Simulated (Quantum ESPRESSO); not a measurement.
# Ni(100), 5 layers against a metal electrode, stepped through the charge of the slab, part 2 of 4

What law, if any, do the results for Ni(100), 5 layers against a metal electrode follow against the charge of the slab?

Quantum ESPRESSO 7.5; plane-wave DFT, PBE, GBRV ultrasoft pseudopotentials.

So far. Step 2 (Variable-cell relaxation of the reference):  The last row is no step: it is a fresh SCF in the final cell with a new plane-wave basis, +0 meV from the row before.

### 3. Relaxing the ions of the reference

What the set-up leaves free in this member is relaxed.

System of this step: Ni(100), 5 layers. The cell holds 5 atoms: 5 Ni. Its edges and angles: a = 2.487 Å, b = 2.487 Å, c = 22.025 Å, α = 90.0°, β = 90.0°, γ = 90.0°. It derives from Ni. Vacuum lies along c.

Input file ref.relax.in:

```
&control
  prefix = 'ref.relax'
  outdir = './out'
  pseudo_dir = './pseudo'
  nstep = 40
  forc_conv_thr = 0.001
  calculation = 'relax'
/
&system
  ibrav = 0
  nat = 5
  ntyp = 1
  ecutwfc = 40
  ecutrho = 200
  occupations = 'smearing'
  smearing = 'mv'
  degauss = 0.02
  nspin = 2
  starting_magnetization(1) = 0.12
/
&electrons
  conv_thr = 1e-08
  mixing_beta = 0.4
  electron_maxstep = 120
  mixing_mode = 'local-TF'
/
&ions
/
ATOMIC_SPECIES
  Ni  58.6934  ni_pbe_v1.4.uspp.F.UPF
CELL_PARAMETERS angstrom
  2.48729573353646 0.00000000000000 0.00000000000000
  0.00000000000000 2.48729573353646 0.00000000000000
  0.00000000000000 0.00000000000000 22.02476835636364
ATOMIC_POSITIONS crystal
  Ni  0.000000000000 0.000000000000 0.340290381125
  Ni  0.500000000000 0.500000000000 0.420145190563
  Ni  0.000000000000 0.000000000000 0.500000000000 0 0 0
  Ni  0.500000000000 0.500000000000 0.579854809437
  Ni  0.000000000000 0.000000000000 0.659709618875
K_POINTS automatic
  12 12 1 0 0 0
```

Started as:

```console
$ OMP_NUM_THREADS=1 mpirun -n 4 pw.x -nk 4 -in ref.relax.in > ref.relax.out
```

What it wrote:

```text
[banner, memory and clock lines left out]
Program PWSCF v.7.5 starts

          URL

     Message from routine setup:
     using ibrav=0 with symmetry is DISCOURAGED, use correct ibrav instead

     G-vector sticks info

     bravais-lattice index     =            0
     lattice parameter (alat)  =       4.7003  a.u.
     unit-cell volume          =     919.5234 (a.u.)^3
     number of atoms/cell      =            5
     number of atomic types    =            1
     number of electrons       =        90.00
     number of Kohn-Sham states=           54
     kinetic-energy cutoff     =      40.0000  Ry
     charge density cutoff     =     200.0000  Ry
     scf convergence threshold =      1.0E-08
     mixing beta               =       0.4000
     number of iterations used =            8  local-TF  mixing
     energy convergence thresh.=      1.0E-04
     force convergence thresh. =      1.0E-03
     Exchange-correlation=  SLA  PW   PBX  PBC
                           (   1   4   3   4   0   0   0)
     nstep                     =           40

     celldm(1)=   4.700308  celldm(2)=   0.000000  celldm(3)=   0.000000
     celldm(4)=   0.000000  celldm(5)=   0.000000  celldm(6)=   0.000000

     crystal axes: (cart. coord. in units of alat)
               a(1) = (   1.000000   0.000000   0.000000 )
               a(2) = (   0.000000   1.000000   0.000000 )
               a(3) = (   0.000000   0.000000   8.854905 )

     reciprocal axes: (cart. coord. in units 2 pi/alat)
               b(1) = (  1.000000  0.000000  0.000000 )
               b(2) = (  0.000000  1.000000  0.000000 )
               b(3) = (  0.000000  0.000000  0.112932 )

     PseudoPot. # 1 for Ni read from file:
     ./pseudo/ni_pbe_v1.4.uspp.F.UPF
     Pseudo is Ultrasoft + core correction, Zval = 18.0
     Generated by new atomic code, or converted to UPF format
     Using radial grid of  865 points,  6 beta functions with:
                l(1) =   0
                l(2) =   0
                l(3) =   1
                l(4) =   1
                l(5) =   2
                l(6) =   2
     Q(r) pseudized with 10 coefficients,  rinner =    0.980   0.980   0.980
                                                       0.980   0.980

     atomic species   valence    mass     pseudopotential
     Ni               18.00    58.69340     Ni( 1.00)

     Starting magnetic structure
     atomic species   magnetization
     Ni              0.120

     16 Sym. Ops., with inversion, found

   Cartesian axes

     site n.     atom                  positions (alat units)
         1        Ni     tau(   1) = (   0.0000000   0.0000000   3.0132391  )
         2        Ni     tau(   2) = (   0.5000000   0.5000000   3.7203459  )
         3        Ni     tau(   3) = (   0.0000000   0.0000000   4.4274527  )
         4        Ni     tau(   4) = (   0.5000000   0.5000000   5.1345595  )
         5        Ni     tau(   5) = (   0.0000000   0.0000000   5.8416662  )

     number of k points=    28  Marzari-Vanderbilt smearing, width (Ry)=  0.0200
                       cart. coord. in units 2pi/alat
        k(    1) = (   0.0000000   0.0000000   0.0000000), wk =   0.0069444
        k(    2) = (   0.0000000   0.0833333   0.0000000), wk =   0.0277778
        k(    3) = (   0.0000000   0.1666667   0.0000000), wk =   0.0277778
        k(    4) = (   0.0000000   0.2500000   0.0000000), wk =   0.0277778
        k(    5) = (   0.0000000   0.3333333   0.0000000), wk =   0.0277778
        k(    6) = (   0.0000000   0.4166667   0.0000000), wk =   0.0277778
        k(    7) = (   0.0000000  -0.5000000   0.0000000), wk =   0.0138889
        k(    8) = (   0.0833333   0.0833333   0.0000000), wk =   0.0277778
        k(    9) = (   0.0833333   0.1666667   0.0000000), wk =   0.0555556
        k(   10) = (   0.0833333   0.2500000   0.0000000), wk =   0.0555556
        k(   11) = (   0.0833333   0.3333333   0.0000000), wk =   0.0555556
        k(   12) = (   0.0833333   0.4166667   0.0000000), wk =   0.0555556
        k(   13) = (   0.0833333  -0.5000000   0.0000000), wk =   0.0277778
        k(   14) = (   0.1666667   0.1666667   0.0000000), wk =   0.0277778
        k(   15) = (   0.1666667   0.2500000   0.0000000), wk =   0.0555556
        k(   16) = (   0.1666667   0.3333333   0.0000000), wk =   0.0555556
        k(   17) = (   0.1666667   0.4166667   0.0000000), wk =   0.0555556
        k(   18) = (   0.1666667  -0.5000000   0.0000000), wk =   0.0277778
        k(   19) = (   0.2500000   0.2500000   0.0000000), wk =   0.0277778
        k(   20) = (   0.2500000   0.3333333   0.0000000), wk =   0.0555556
        k(   21) = (   0.2500000   0.4166667   0.0000000), wk =   0.0555556
        k(   22) = (   0.2500000  -0.5000000   0.0000000), wk =   0.0277778
        k(   23) = (   0.3333333   0.3333333   0.0000000), wk =   0.0277778
        k(   24) = (   0.3333333   0.4166667   0.0000000), wk =   0.0555556
        k(   25) = (   0.3333333  -0.5000000   0.0000000), wk =   0.0277778
        k(   26) = (   0.4166667   0.4166667   0.0000000), wk =   0.0277778
        k(   27) = (   0.4166667  -0.5000000   0.0000000), wk =   0.0277778
        k(   28) = (  -0.5000000  -0.5000000   0.0000000), wk =   0.0069444

     Dense  grid:    43983 G-vectors     FFT dimensions: (  24,  24, 192)

     Smooth grid:    31459 G-vectors     FFT dimensions: (  20,  20, 180)

     Check: negative core charge=   -0.000015
     Generating pointlists ...
     new r_m :   0.4125 (alat units)  1.9389 (a.u.) for type    1

     Initial potential from superposition of free atoms

     starting charge      80.0000, renormalised to      90.0000

     negative rho (up, down):  1.273E-03 1.000E-03
     Starting wfcs are   65 randomized atomic wfcs

     per-process dynamical memory:    90.9 Mb

     Self-consistent Calculation

     iteration #  1     ecut=    40.00 Ry     beta= 0.40
     Davidson diagonalization with overlap
     ethr =  1.00E-02,  avg # of iterations =  9.9

     negative rho (up, down):  1.922E-01 2.086E-01

     total energy              =   -1665.62665070 Ry
     estimated scf accuracy    <    1289.42341567 Ry

     total magnetization       =     1.11 Bohr mag/cell
     absolute magnetization    =     1.12 Bohr mag/cell

     iteration #  2     ecut=    40.00 Ry     beta= 0.40
     Davidson diagonalization with overlap
     ethr =  1.00E-02,  avg # of iterations =  8.4

     negative rho (up, down):  8.879E-02 9.689E-02

     total energy              =   -1715.62588745 Ry
     estimated scf accuracy    <      14.98421990 Ry

[...]
The total energy is F=E-TS. E is the sum of the following terms:
     one-electron contribution =  -12788.75323050 Ry
     hartree contribution      =    6407.78384048 Ry
     xc contribution           =    -177.68249972 Ry
     ewald contribution        =    4842.39029456 Ry

     total magnetization       =     3.60 Bohr mag/cell
     absolute magnetization    =     4.13 Bohr mag/cell

     convergence has been achieved in  18 iterations

     negative rho (up, down):  2.650E-04 3.415E-04

     Forces acting on atoms (cartesian axes, Ry/au):

     atom    1 type  1   force =     0.00000000    0.00000000    0.00123827
     atom    2 type  1   force =     0.00000000    0.00000000    0.00159666
     atom    3 type  1   force =     0.00000000    0.00000000    0.00000000
     atom    4 type  1   force =     0.00000000    0.00000000   -0.00159666
     atom    5 type  1   force =     0.00000000    0.00000000   -0.00123827

     Total force =     0.002857     Total SCF correction =     0.000009
     Energy error            =      2.0E-05 Ry
     Gradient error          =      1.6E-03 Ry/Bohr

     number of scf cycles    =   7
     number of bfgs steps    =   6

     energy             old  =   -1716.2601670025 Ry
     energy             new  =   -1716.2601870854 Ry

     CASE: energy            _new < energy            _old

     new trust radius        =       0.0062157791 bohr
     new conv_thr            =            1.0E-10 Ry

ATOMIC_POSITIONS (crystal)
Ni               0.0000000000        0.0000000000        0.3420075020
Ni               0.5000000000        0.5000000000        0.4190164352
Ni               0.0000000000        0.0000000000        0.5000000000    0   0   0
Ni               0.5000000000        0.5000000000        0.5809835648
Ni               0.0000000000        0.0000000000        0.6579924980

     XML data file
     NEW-OLD atomic charge density approx. for the potential

     Check: negative core charge=   -0.000015

     negative rho (up, down):  2.886E-04 3.229E-04
     Generating pointlists ...

     per-process dynamical memory:   120.8 Mb

     Self-consistent Calculation

     iteration #  1     ecut=    40.00 Ry     beta= 0.40
     Davidson diagonalization with overlap
     ethr =  1.00E-06,  avg # of iterations =  4.9

     negative rho (up, down):  1.842E-04 2.440E-04

     total energy              =   -1716.24772737 Ry
     estimated scf accuracy    <       0.19923352 Ry

     total magnetization       =     3.61 Bohr mag/cell
     absolute magnetization    =     4.14 Bohr mag/cell

     iteration #  2     ecut=    40.00 Ry     beta= 0.40
     Davidson diagonalization with overlap
     ethr =  2.21E-04,  avg # of iterations =  1.0

     negative rho (up, down):  1.681E-04 2.404E-04

     total energy              =   -1716.24542358 Ry
     estimated scf accuracy    <       0.68033962 Ry

     total magnetization       =     3.52 Bohr mag/cell
     absolute magnetization    =     4.07 Bohr mag/cell

     iteration #  3     ecut=    40.00 Ry     beta= 0.40
     Davidson diagonalization with overlap
     ethr =  2.21E-04,  avg # of iterations =  1.0

     negative rho (up, down):  1.360E-04 1.977E-04

     total energy              =   -1716.26026879 Ry
     estimated scf accuracy    <       0.02557479 Ry

     total magnetization       =     3.60 Bohr mag/cell
     absolute magnetization    =     4.12 Bohr mag/cell

     iteration #  4     ecut=    40.00 Ry     beta= 0.40
     Davidson diagonalization with overlap
     ethr =  2.84E-05,  avg # of iterations =  1.0

     negative rho (up, down):  7.402E-05 1.199E-04

     total energy              =   -1716.25992617 Ry
     estimated scf accuracy    <       0.01973576 Ry

     total magnetization       =     3.60 Bohr mag/cell
     absolute magnetization    =     4.13 Bohr mag/cell

     iteration #  5     ecut=    40.00 Ry     beta= 0.40
     Davidson diagonalization with overlap
     ethr =  2.19E-05,  avg # of iterations =  1.2

     negative rho (up, down):  6.354E-05 1.079E-04

     total energy              =   -1716.26019269 Ry
     estimated scf accuracy    <       0.00021058 Ry

     total magnetization       =     3.59 Bohr mag/cell
     absolute magnetization    =     4.12 Bohr mag/cell

     iteration #  6     ecut=    40.00 Ry     beta= 0.40
     Davidson diagonalization with overlap
     ethr =  2.34E-07,  avg # of iterations =  2.1

     negative rho (up, down):  4.701E-05 8.600E-05

     total energy              =   -1716.26018985 Ry
     estimated scf accuracy    <       0.00023008 Ry

     total magnetization       =     3.59 Bohr mag/cell
     absolute magnetization    =     4.12 Bohr mag/cell

     iteration #  7     ecut=    40.00 Ry     beta= 0.40
     Davidson diagonalization with overlap
     ethr =  2.34E-07,  avg # of iterations =  1.9

     negative rho (up, down):  4.659E-05 8.543E-05

     total energy              =   -1716.26020004 Ry
     estimated scf accuracy    <       0.00008815 Ry

     total magnetization       =     3.59 Bohr mag/cell
     absolute magnetization    =     4.13 Bohr mag/cell

     iteration #  8     ecut=    40.00 Ry     beta= 0.40
     Davidson diagonalization with overlap
     ethr =  9.79E-08,  avg # of iterations =  1.1

     negative rho (up, down):  7.132E-05 1.182E-04

     total energy              =   -1716.26020422 Ry
     estimated scf accuracy    <       0.00003300 Ry

     total magnetization       =     3.59 Bohr mag/cell
     absolute magnetization    =     4.13 Bohr mag/cell

     iteration #  9     ecut=    40.00 Ry     beta= 0.40
     Davidson diagonalization with overlap
     ethr =  3.67E-08,  avg # of iterations =  1.6

     negative rho (up, down):  1.071E-04 1.636E-04

     total energy              =   -1716.26020837 Ry
     estimated scf accuracy    <       0.00000664 Ry

     total magnetization       =     3.59 Bohr mag/cell
     absolute magnetization    =     4.13 Bohr mag/cell

     iteration # 10     ecut=    40.00 Ry     beta= 0.40
     Davidson diagonalization with overlap
     ethr =  7.38E-09,  avg # of iterations =  1.4

     negative rho (up, down):  1.757E-04 2.415E-04

     total energy              =   -1716.26021229 Ry
     estimated scf accuracy    <       0.00000364 Ry

     total magnetization       =     3.60 Bohr mag/cell
     absolute magnetization    =     4.13 Bohr mag/cell

     iteration # 11     ecut=    40.00 Ry     beta= 0.40
     Davidson diagonalization with overlap
     ethr =  4.04E-09,  avg # of iterations =  1.5

     negative rho (up, down):  2.148E-04 2.853E-04

     total energy              =   -1716.26021337 Ry
     estimated scf accuracy    <       0.00000222 Ry

     total magnetization       =     3.60 Bohr mag/cell
     absolute magnetization    =     4.13 Bohr mag/cell

     iteration # 12     ecut=    40.00 Ry     beta= 0.40
     Davidson diagonalization with overlap
     ethr =  2.46E-09,  avg # of iterations =  1.2

     negative rho (up, down):  2.559E-04 3.299E-04

     total energy              =   -1716.26021387 Ry
     estimated scf accuracy    <       0.00000084 Ry

     total magnetization       =     3.59 Bohr mag/cell
     absolute magnetization    =     4.13 Bohr mag/cell

     iteration # 13     ecut=    40.00 Ry     beta= 0.40
     Davidson diagonalization with overlap
     ethr =  9.38E-10,  avg # of iterations =  1.4

     negative rho (up, down):  2.588E-04 3.330E-04

     total energy              =   -1716.26021390 Ry
     estimated scf accuracy    <       0.00000004 Ry

     total magnetization       =     3.59 Bohr mag/cell
     absolute magnetization    =     4.13 Bohr mag/cell

     iteration # 14     ecut=    40.00 Ry     beta= 0.40
     Davidson diagonalization with overlap
     ethr =  4.21E-11,  avg # of iterations =  2.0

     negative rho (up, down):  2.603E-04 3.347E-04

     total energy              =   -1716.26021391 Ry
     estimated scf accuracy    <          7.8E-09 Ry

     total magnetization       =     3.59 Bohr mag/cell
     absolute magnetization    =
[key lines of the parts left out:]
the Fermi energy is     4.2682 ev
```

Run time: 11 min. Hardware: 4 MPI ranks of Arm Neoverse V1, shared host; peak memory 0.67 GiB; 44 min of CPU time.

The steps of the relaxation:

```
step  energy less that of the first step (eV)  largest force (eV/Å)
   1                                   0.0000                0.4051
   2                                  -0.0101                0.2898
   3                                  -0.0182                0.1866
   4                                  -0.0228                0.0449
   5                                  -0.0230                0.0449
   6                                  -0.0232                0.0442
   7                                  -0.0234                0.0411
   8                                  -0.0238                0.0339
   9                                  -0.0242                0.0220
```

The atoms that moved most (Å):

| atom | dx | dy | dz | length |
| --- | --- | --- | --- | --- |
| Ni1 | 0.000 | 0.000 | 0.043 | 0.043 |
| Ni5 | 0.000 | 0.000 | -0.043 | 0.043 |
| Ni2 | 0.000 | 0.000 | -0.021 | 0.021 |
| Ni4 | 0.000 | 0.000 | 0.021 | 0.021 |

The relaxation lowers the energy by 5 meV an atom. On the free atoms the largest force ends at 0.022 eV/Å.

Numbers from this step:

- free energy: -23350.9102 eV
- Fermi energy: 4.268 eV
- magnetization: 3.59 μB
- absolute magnetization: 4.13 μB
- site moments: 0.8138, 0.7389, 0.7214, 0.7389, 0.8138 μB

(Part 2 of 4 ends here.)

[Logs are printed without paths, hosts, clocks, repeated set-up lines and the standing remarks that a program may print on its own settings, such as how far it seeks lower states.]

[Hosts, paths, dates, database ids (printed as entryN), source tags and the programs' standing remarks are cut or masked in the printed files.]

[Maps of the electrostatic potential energy from the unnamed code leave out the sawtooth potential of an applied field or a dipole correction, so their vacuum need not be flat; planar profiles and work functions include it.]
